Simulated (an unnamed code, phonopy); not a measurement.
# KF (Carobbiite, Fm-3m): thermal expansion under pressure, part 2 of 3

Aim: how pressure changes the thermal expansion of KF (Carobbiite).

unnamed code; DFT RPBE, scalar-relativistic, plane waves, PAW.

So far. Step 2 (A first coarse run): The start is under 4.1 GPa at this level and looks like an insulator or semiconductor on this mesh.

### Step 5. Tight relaxation

The relaxation is repeated with tighter thresholds on force and stress, since phonons are sensitive to what is left; a change of mesh or smearing in the input moves the cell too.

input.yaml reads:

```yaml
crystal:
  lattice:
    - [0.0, 2.7907747822, 2.7907747822]
    - [2.7907747822, 0.0, 2.7907747822]
    - [2.7907747822, 2.7907747822, 0.0]
  atoms:
    - { symbol: K, position: [0.0, 0.0, 0.0] }
    - { symbol: F, position: [0.5, 0.5, 0.5] }
kpoints:
  mp_grid: { grid: [8, 8, 8] }
hamiltonian:
  xc: rpbe
scf:
  occupations: { method: fixed }
output:
  forces: true
  stress: true
  eigenvalues: true
relax:
  adjacent_minimum: "off"
  f_tol: 0.001
  max_steps: 60
  cell: { stress_tol: 0.01 }
```

The run is started by

```sh
dft run input.yaml --threads 4 --pin off --max-ram 8192MiB --backend cpu --events-out ev --progress --plain --runs-dir out
```

Numbers of over 12 decimals in the logs are rounded to 6 here.

Log:

```text
[...]
Crystal: 2 atoms, lattice volume = 43.471 Å³
Basis set: ecut = 420 eV, 869 PW (Γ), exchange–correlation on 54×54×54 points (8 copies of the dense FFT grid, shifted against one another)
Bands: 12, of which v1, the nominal top of the filled ones, is band 8 counted from 1 (7 counted from 0)
Symmetry: 48 space group operations
[...]
k-points: 29 of 512
[...]
k-point 28: bands = [... 4 lower, -9.2032, 0.5474, 0.6743, 0.6743, 10.3362, 10.3362, 11.4274, 13.3381]
--- Relaxed structure (2 steps of the walk, 2 accepted, 1 SCFs on fresh bases) ---
[...]
cell:  # Å, volume = 43.5241 Å³
    - [0, 2.791900, 2.791900]
    - [2.791900, 0, 2.791900]
    - [2.791900, 2.791900, 0]
  atoms:
    - { symbol: K, position: [0, 0, 0] }
    - { symbol: F, position: [0.5, 0.5, 0.5] }
[key lines of the parts left out:]
SCF converged after 7 iterations
Free energy (F): -2355.145744 eV
Fermi energy:    0.852067 eV
P = ⅓ Tr σ = 0.0015 GPa (0.015 kbar)
```

The job ended after 1 s (4 threads of Arm Neoverse V2, shared host; peak memory 0.29 GiB).

Little changed from the start: no atom moved by 0.005 Å and no cell edge by 0.1 %.

This step gave:

* pressure: 0.001521 GPa
* gap on the k-mesh: 5.841 eV
* volume per atom: 21.76 Å³

The residual pressure is 0.0015 GPa, small enough for phonons.

### Step 6. Relaxation under pressure, pressure 2 GPa

The study at pressure needs a start near its own equilibrium, so the cell is first relaxed to that pressure.

input.yaml, the sections that differ from step 5:

```yaml
crystal:
  lattice:
    - [0.0, 2.7918995308, 2.7918995308]
    - [2.7918995308, 0.0, 2.7918995308]
    - [2.7918995308, 2.7918995308, 0.0]
  atoms:
    - { symbol: K, position: [0.0, 0.0, 0.0] }
    - { symbol: F, position: [0.5, 0.5, 0.5] }
relax:
  adjacent_minimum: "off"
  f_tol: 0.001
  max_steps: 60
  cell: { stress_tol: 0.05, p_target: 2.0 }
# kpoints, hamiltonian, scf, output: as in step 5
```

Log:

```text
[...]
Crystal: 2 atoms, lattice volume = 43.524 Å³
Basis set: ecut = 420 eV, 869 PW (Γ), exchange–correlation on 54×54×54 points (8 copies of the dense FFT grid, shifted against one another)
Bands: 12, of which v1, the nominal top of the filled ones, is band 8 counted from 1 (7 counted from 0)
Symmetry: 48 space group operations
[...]
k-points: 29 of 512
[...]
k-point 28: bands = [... 4 lower, -8.4967, 0.9519, 1.1323, 1.1323, 11.0572, 11.0572, 12.2709, 14.3040]
--- Relaxed structure (4 steps of the walk, 4 accepted, 2 SCFs on fresh bases) ---
[...]
cell:  # Å, volume = 40.4344 Å³
    - [0, 2.724209, 2.724209]
    - [2.724209, 0, 2.724209]
    - [2.724209, 2.724209, 0]
  atoms:
    - { symbol: K, position: [0, 0, 0] }
    - { symbol: F, position: [0.500000, 0.5, 0.500000] }
[key lines of the parts left out:]
SCF converged after 6 iterations
Free energy (F): -2355.127905 eV
Fermi energy:    1.302495 eV
P = ⅓ Tr σ = 1.9869 GPa (19.869 kbar)
```

Elapsed: 1.9 s, on 4 threads; peak memory 0.29 GiB; 6 s of CPU time.

The steps of the relaxation:

```csv
step,energy less that of the first step (eV),largest force component (eV/Å),pressure (GPa),volume (Å³)
1,0.0000,0.0000,0.00,43.52
2,0.0213,0.0000,2.56,39.97
3,0.0122,0.0000,1.96,40.69
4*,0.0148,0.0000,1.79,40.69
5,0.0175,0.0000,2.00,40.43
6*,0.0178,0.0000,1.99,40.43
```

Relaxation steps marked * repeat the geometry before them on a plane-wave basis chosen anew for their cell, so energy and pressure can jump there.

The run keeps the 48 symmetry operations that it works with, so distortions that break them were not tested.

```csv
"conventional cell, symmetrised",before,after,change
a (Å),5.584,5.448,-2.4 %
b (Å),5.584,5.448,-2.4 %
c (Å),5.584,5.448,-2.4 %
volume (Å³/atom),21.76,20.22,-7.1 %
```

The relaxed structure:

```cif
data_structure
_symmetry_space_group_name_H-M 'P 1'
_symmetry_Int_Tables_number 1
_cell_length_a 3.8526
_cell_length_b 3.8526
_cell_length_c 3.8526
_cell_angle_alpha 60.000
_cell_angle_beta 60.000
_cell_angle_gamma 60.000
_cell_volume 40.43
loop_
_atom_site_label
_atom_site_type_symbol
_atom_site_fract_x
_atom_site_fract_y
_atom_site_fract_z
_atom_site_occupancy
K1 K 0.00000 0.00000 0.00000 1
F2 F 0.50000 0.50000 0.50000 1
```

This step gave:

```
pressure          : 1.987 GPa
gap on the k-mesh : 6.206 eV
volume per atom   : 20.22 Å³
```

The cell shrank by 7.1 % in volume.

### Step 7. Phonons on strained cells, pressure 2 GPa

Thermal expansion follows from how the free energy of the vibrations (and of the electrons in a metal) changes with strain, so the program makes strained cells, their phonons and a fit in one run.

input.yaml reads:

```yaml
crystal:
  lattice:
    - [0.0, 2.7242093751, 2.7242093751]
    - [2.7242093751, 0.0, 2.7242093751]
    - [2.7242093751, 2.7242093751, 0.0]
  atoms:
    - { symbol: K, position: [0.0, 0.0, 0.0] }
    - { symbol: F, position: [0.5, 0.5, 0.5] }
kpoints:
  mp_grid: { grid: [8, 8, 8] }
hamiltonian:
  xc: rpbe
scf:
  occupations: { method: fixed }
output:
  eigenvalues: true
phonons:
  method: dfpt
  qmesh: [4, 4, 4]
  temperatures: { t_max: 800.0, t_step: 50 }
  thermal_expansion: { pressure: 2.0 }
```

Log:

```text
[...]
Crystal: 2 atoms, lattice volume = 40.434 Å³
Basis set: ecut = 487.2 eV, 965 PW (Γ), exchange–correlation on 60×60×60 points (8 copies of the dense FFT grid, shifted against one another)
Bands: 12, of which v1, the nominal top of the filled ones, is band 8 counted from 1 (7 counted from 0)
Symmetry: 48 space group operations
[...]
k-points: 29 of 512
[...]
SCF iter   1: F=—  HF=-2355.133530 eV  |F-HF|=—  |Δ(HF+E_count)|=         —  Δρ=5.71e-3  dr2=1.16e-2  ethr=1.77e-3  ⟨swp⟩=4.2  Hψ=1884  notcnv=0  defer=46
[...]
SCF iter   7: F=-2355.131360 eV  HF=-2355.131360 eV  |F-HF|=3.18e-11  |Δ(HF+E_count)|=   3.10e-9  Δρ=1.22e-7  dr2=2.26e-12  ethr=1.00e-12  ⟨swp⟩=5.2  Hψ=2240  notcnv=0
SCF 1 converged in 7 iterations: F = -2355.131360 eV  dr2 = 2.26e-12
[...]
relax step   1: F+E_penalty+E_count = -2355.13135963 eV  Δ(F+E_penalty+E_count) = +0.000e0 eV  max|allowed force component| = 2.156e-29 eV/Å  Δτ_max = 0.0000 Å  (7 SCF iters, accepted)
SCF converged after 7 iterations
Free energy (F): -2355.131360 eV
[...]
Internal energy: -2355.131360 eV  (E = F + TS)
E sigma→0 (E₀):  -2355.131360 eV
Fermi energy:    1.301930 eV
[...]
--- Stress (GPa, compression-positive) ---
        1.989865       0.000000      -0.000000
        0.000000       1.989865       0.000000
        0.000000      -0.000000       1.989865
  P = ⅓ Tr σ = 1.9899 GPa (19.899 kbar)
--- Band table (eV; the first three rows and the last of 29) ---
  k-point 0: bands = [... 4 lower, -8.4212, 1.3019, 1.3019, 1.3019, 7.5084, 11.9122, 11.9122, 11.9122]
  k-point 1: bands = [... 4 lower, -8.4259, 1.1813, 1.2576, 1.2576, 7.9124, 11.6996, 12.1000, 12.1000]
  k-point 2: bands = [... 4 lower, -8.4372, 0.9224, 1.1525, 1.1525, 8.9373, 11.3904, 12.5571, 12.5571]
  k-point 28: bands = [... 4 lower, -8.4965, 0.9521, 1.1325, 1.1325, 11.0573, 11.0573, 12.2709, 14.3040]
── thermal expansion: 3 new cells, 3 in all ──
thermal expansion: relaxation of cell 2
thermal expansion: relaxation of cell 3
── thermal expansion: 2 new cells, 5 in all ──
thermal expansion: relaxation of cell 4
thermal expansion: lower-state search of cell 4
thermal expansion: phonons of cell 4
thermal expansion: relaxation of cell 5
thermal expansion: phonons of cell 5
── thermal expansion: 8 new cells, 13 in all ──
thermal expansion: relaxation of cell 6
thermal expansion: relaxation of cell 7
thermal expansion: relaxation of cell 8
thermal expansion: relaxation of cell 9
thermal expansion: relaxation of cell 10
thermal expansion: relaxation of cell 11
thermal expansion: relaxation of cell 12
thermal expansion: relaxation of cell 13
thermal expansion: phonons of cell 6
thermal expansion: phonons of cell 7
thermal expansion: phonons of cell 8
thermal expansion: phonons of cell 9
thermal expansion: phonons of cell 10
--- Relaxed structure (1 steps of the walk, 1 accepted, 0 SCFs on fresh bases) ---
  F+E_penalty+E_count = -2355.13135963 eV   max|allowed force component| = 2.156e-29 eV/Å
  atoms:
    - { symbol: K, position: [0.0, 0.0, 0.0] }
    - { symbol: F, position: [0.5, 0.5, 0.5] }
--- Thermal expansion: 13 cells in 3 rounds, 2 GPa ---
  no lower state was reached at cell 4
  without vibrations: a 3.85219, b 3.85219, c 3.85219 Å, V 40.4210 Å³, B 31.61 GPa
  at 0 K: a 3.86651, b 3.86651, c 3.86651 Å, V 40.8734 Å³, B 30.72 GPa
  zero-point expansion: a +0.372, b +0.372, c +0.372, V +1.119 %
      T/K        a/Å        b/Å        c/Å       V/Å³ | expansion of a, b, c, V (1e-6/K)   | that of V in the mean from 25 °C | C_P, C_V (J/mol K of the cell) | B_T, B_S (GPa)
     0.00    3.86651    3.86651    3.86651    40.8734 |    0.00    0.00    0.00    0.00 |   71.35 |     0.000     0.000 |    30.72    30.72
   100.00    3.87018    3.87018    3.87018    40.9901 |   22.58   22.58   22.58   67.73 |   93.25 |    34.356    34.016 |    30.02    30.32
   200.00    3.88118    3.88118    3.88118    41.3406 |   32.21   32.21   32.21   96.64 |  102.76 |    46.357    45.029 |    28.55    29.39
   298.15    3.89432    3.89432    3.89432    41.7618 |   36.38   36.38   36.38  109.13 |       - |    50.074    47.664 |    26.99    28.36
   350.00    3.90186    3.90186    3.90186    42.0048 |   38.22   38.22   38.22  114.67 |  112.24 |    51.326    48.284 |    26.13    27.78
   450.00    3.91751    3.91751    3.91751    42.5122 |   41.90   41.90   41.90  125.69 |  118.34 |    53.378    48.941 |    24.38    26.59
   550.00    3.93478    3.93478    3.93478    43.0770 |   46.25   46.25   46.25  138.75 |  125.05 |    55.446    49.275 |    22.47    25.28
   650.00    3.95409    3.95409    3.95409    43.7144 |   51.96   51.96   51.96  155.89 |  132.89 |    57.926    49.466 |    20.34    23.82
   750.00    3.97621    3.97621    3.97621    44.4523 |   60.22   60.22   60.22  180.65 |  142.58 |    61.320    49.586 |    17.91    22.15
   800.00    3.98876    3.98876    3.98876    44.8744 |   66.04   66.04   66.04  198.11 |  148.52 |    63.655    49.629 |    16.53    21.20
  the static fit leaves 0.001 meV an atom of the energies and, of the stresses, 0.000 GPa of each cell's largest along a strain (root mean squares over the cells), whose Pulay part it has at -0.003 GPa
  vibrations' free energy: its fit leaves 0.0003 meV an atom at the most
  the electrons' free energy at temperature is not in it: every band gap is over 0.83 eV
  free energies summed between the sampled wave vectors
  estimated error of the fitted expansion in any direction: up to 1.378e-6/K, at 800 K (an estimate, not a bound: it was exceeded on models of known expansion)
  by sums over the sampled wave vectors an expansion of the volume parts by up to 0.91e-6/K
  by a static energy of one degree less an expansion of the volume parts by up to 0.81e-6/K
  band gaps on the cells' k-points are 5.510 to 6.363 eV
```

It took 10 min on 4 threads; peak memory 1 GiB; 40 min of CPU time.

This step gave:

```yaml
pressure: 1.990 GPa
volume_expansion_coefficient_at_298_k: 109.1 1e-6/K
c_p_at_298_k: 25.04 J/mol-atom/K
entropy_at_298_k: 35.71 J/mol-atom/K
isothermal_bulk_modulus_at_298_k: 26.99 GPa
grueneisen_parameter_at_298_k: 1.554
volume_at_298_k: 20.88 Å³/atom
principal_linear_expansion_coefficients_at_298_k: 36.38, 36.38, 36.38 1e-6/K
```

Strained cells of the study; zero-point energy where phonons were solved; the pressures are stresses at a fixed cutoff and can carry an offset from the finite basis. Expansion cells, by row:

```csv
cell,|a| (Å),|b| (Å),|c| (Å),V (Å³/atom),E - E_lowest (meV/atom),"pressure, compression positive (GPa)",gap (eV),zero-point energy (meV/atom)
1,3.853,3.853,3.853,20.22,8.972,1.986,6.206,-
2,3.883,3.883,3.883,20.71,4.016,1.27,6.085,-
3,3.822,3.822,3.822,19.74,16.06,2.781,6.331,-
4,3.852,3.852,3.852,20.22,8.998,1.989,6.207,28.65
5,3.872,3.872,3.872,20.52,5.648,1.532,6.131,27.99
6,3.884,3.884,3.884,20.71,3.978,1.263,6.084,27.59
7,3.915,3.915,3.915,21.22,1.021,0.61,5.963,26.54
8,3.947,3.947,3.947,21.74,0,0.025,5.846,25.52
9,3.979,3.979,3.979,22.27,0.8,-0.499,5.731,24.5
10,4.011,4.011,4.011,22.82,3.31,-0.967,5.618,23.5
11,3.814,3.814,3.814,19.62,18.24,2.998,6.363,-
12,3.833,3.833,3.833,19.91,13.18,2.477,6.285,-
13,4.043,4.043,4.043,23.37,7.357,-1.378,5.51,-
```

Quasi-harmonic; a, b, c are the run's own cell vectors. Expansion, by row:

```csv
T (K),a (Å),b (Å),c (Å),alpha (deg),beta (deg),gamma (deg),cell volume (Å³/cell),alpha_a (1e-6/K),alpha_b (1e-6/K),alpha_c (1e-6/K),alpha_V (1e-6/K),C_P (J/mol-atom/K),C_V (J/mol-atom/K),S (J/mol-atom/K),B_T (GPa),B_S (GPa),Grueneisen,extrapolation,fit error (1e-6/K)
0,3.867,3.867,3.867,60,60,60,40.87,0,0,0,0,0,0,0,30.72,30.72,-,0,0
50,3.867,3.867,3.867,60,60,60,40.89,8.85,8.85,8.85,26.54,7.569,7.556,3.178,30.6,30.65,1.323,0,0.02
100,3.87,3.87,3.87,60,60,60,40.99,22.58,22.58,22.58,67.73,17.18,17.01,11.81,30.02,30.32,1.476,0,0.04
150,3.875,3.875,3.875,60,60,60,41.15,28.84,28.84,28.84,86.52,21.24,20.84,19.66,29.31,29.88,1.508,0,0.04
200,3.881,3.881,3.881,60,60,60,41.34,32.21,32.21,32.21,96.64,23.18,22.52,26.06,28.55,29.39,1.525,0,0.02
250,3.888,3.888,3.888,60,60,60,41.55,34.53,34.53,34.53,103.6,24.3,23.36,31.36,27.77,28.88,1.54,0,0.06
298.1,3.894,3.894,3.894,60,60,60,41.76,36.38,36.38,36.38,109.1,25.04,23.83,35.71,26.99,28.36,1.554,0,0.08
300,3.895,3.895,3.895,60,60,60,41.77,36.44,36.44,36.44,109.3,25.06,23.85,35.86,26.96,28.34,1.555,0,0.08
350,3.902,3.902,3.902,60,60,60,42,38.22,38.22,38.22,114.7,25.66,24.14,39.77,26.13,27.78,1.57,0,0.09
400,3.909,3.909,3.909,60,60,60,42.25,40.01,40.01,40.01,120,26.19,24.34,43.23,25.27,27.19,1.586,0,0.07
450,3.918,3.918,3.918,60,60,60,42.51,41.9,41.9,41.9,125.7,26.69,24.47,46.35,24.38,26.59,1.603,0,0.07
500,3.926,3.926,3.926,60,60,60,42.79,43.95,43.95,43.95,131.8,27.19,24.57,49.19,23.44,25.95,1.621,0,0.1
550,3.935,3.935,3.935,60,60,60,43.08,46.25,46.25,46.25,138.8,27.72,24.64,51.8,22.47,25.28,1.641,0,0.1
600,3.944,3.944,3.944,60,60,60,43.39,48.88,48.88,48.88,146.7,28.3,24.69,54.24,21.44,24.57,1.663,0,0.12
650,3.954,3.954,3.954,60,60,60,43.71,51.96,51.96,51.96,155.9,28.96,24.73,56.53,20.34,23.82,1.688,0,0.35
700,3.965,3.965,3.965,60,60,60,44.07,55.66,55.66,55.66,167,29.73,24.77,58.7,19.17,23.02,1.715,0,0.57
750,3.976,3.976,3.976,60,60,60,44.45,60.22,60.22,60.22,180.7,30.66,24.79,60.79,17.91,22.15,1.747,0,0.29
800,3.989,3.989,3.989,60,60,60,44.87,66.04,66.04,66.04,198.1,31.83,24.82,62.8,16.53,21.2,1.783,0,1.38
```

Table of expansion coefficient by temperature; values in 1e-6/K:

```csv
temperature (K),volume,principal 1
0,0,0
50,26.5,8.85
100,67.7,22.6
150,86.5,28.8
200,96.6,32.2
250,104,34.5
298,109,36.4
300,109,36.4
350,115,38.2
400,120,40.0
450,126,41.9
500,132,44.0
550,139,46.2
600,147,48.9
650,156,52.0
700,167,55.7
750,181,60.2
800,198,66.0
```

At 298 K the volume expansion is 109 × 10⁻⁶/K and B_T is 27.0 GPa. The program raised the cutoff to 487.2 eV by itself: with no cutoff typed, the study takes about 1.16 times the default for its relaxations and scales it with the volume for the phonons.

### Step 8. Quasi-harmonic fit by phonopy

This step: DFT RPBE, scalar-relativistic, plane waves, PAW (phonopy 4.10.0).

This step gave:

* volume expansion coefficient at 300 K: 109.2 1e-6/K
* isothermal bulk modulus at 300 K: 26.96 GPa
* C_P at 300 K: 25.14 J/mol-atom/K
* Grüneisen parameter at 300 K: 1.552

Table of energy (each curve on its own zero) by volume; values in meV/atom:

```csv
volume (Å³/atom),static,F at 0 K,F at 300 K,F at 800 K
20.22,9,11.3,15.9,26.9
20.52,5.65,7.31,10.8,18.9
20.71,3.98,5.24,7.96,14.3
21.22,1.02,1.24,1.93,3.42
21.74,0,-0.81,-2.28,-5.83
22.27,0.8,-1.02,-4.81,-13.7
22.82,3.31,0.49,-5.79,-20.2
```

At 2 GPa: the fit is of F + PV, and the F(V) shown holds no PV. Qha vinet, by row:

```csv
T (K),fitted volume (Å³/atom),alpha_V (1e-6/K),B_T (GPa),C_P (J/mol-atom/K),Grueneisen
100,20.5,64.07,29.99,16.86,1.394
150,20.58,85.17,29.3,21.32,1.484
200,20.67,96.08,28.55,23.3,1.517
250,20.77,103.3,27.77,24.4,1.536
300,20.88,109.2,26.96,25.14,1.552
350,21,114.6,26.12,25.73,1.569
400,21.13,120.2,25.24,26.24,1.585
450,21.26,126,24.33,26.74,1.603
500,21.39,132.4,23.38,27.24,1.623
550,21.54,139.5,22.39,27.77,1.644
600,21.69,147.5,21.37,28.35,1.667
650,21.86,156.7,20.3,29.01,1.693
700,22.04,167.4,19.19,29.77,1.722
750,22.23,180.1,18.03,30.66,1.753
```

The volume expansion coefficient by temperature; values in 1e-6/K:

```csv
temperature (K),"phonopy-qha, Vinet",unnamed code's own study
100,64.1,67.7
150,85.2,86.5
200,96.1,96.6
250,103,104
300,109,109
350,115,115
400,120,120
450,126,126
500,132,132
550,139,139
600,147,147
650,157,156
700,167,167
750,180,181
```

The fit gives a volume expansion of 109 × 10⁻⁶/K at 300 K, against 109 at 298 K from the study itself, whose static fit uses more cells.

(Continued in part 3 of 3.)

[Logs are printed without paths, hosts, clocks, repeated set-up lines and the standing remarks that a program may print on its own settings, such as how far it seeks lower states.]

[Hosts, paths, dates, database ids (printed as entryN), source tags and the programs' standing remarks are cut or masked in the printed files.]

[A step with changed settings may run another functional than the one named; its input shows which.]
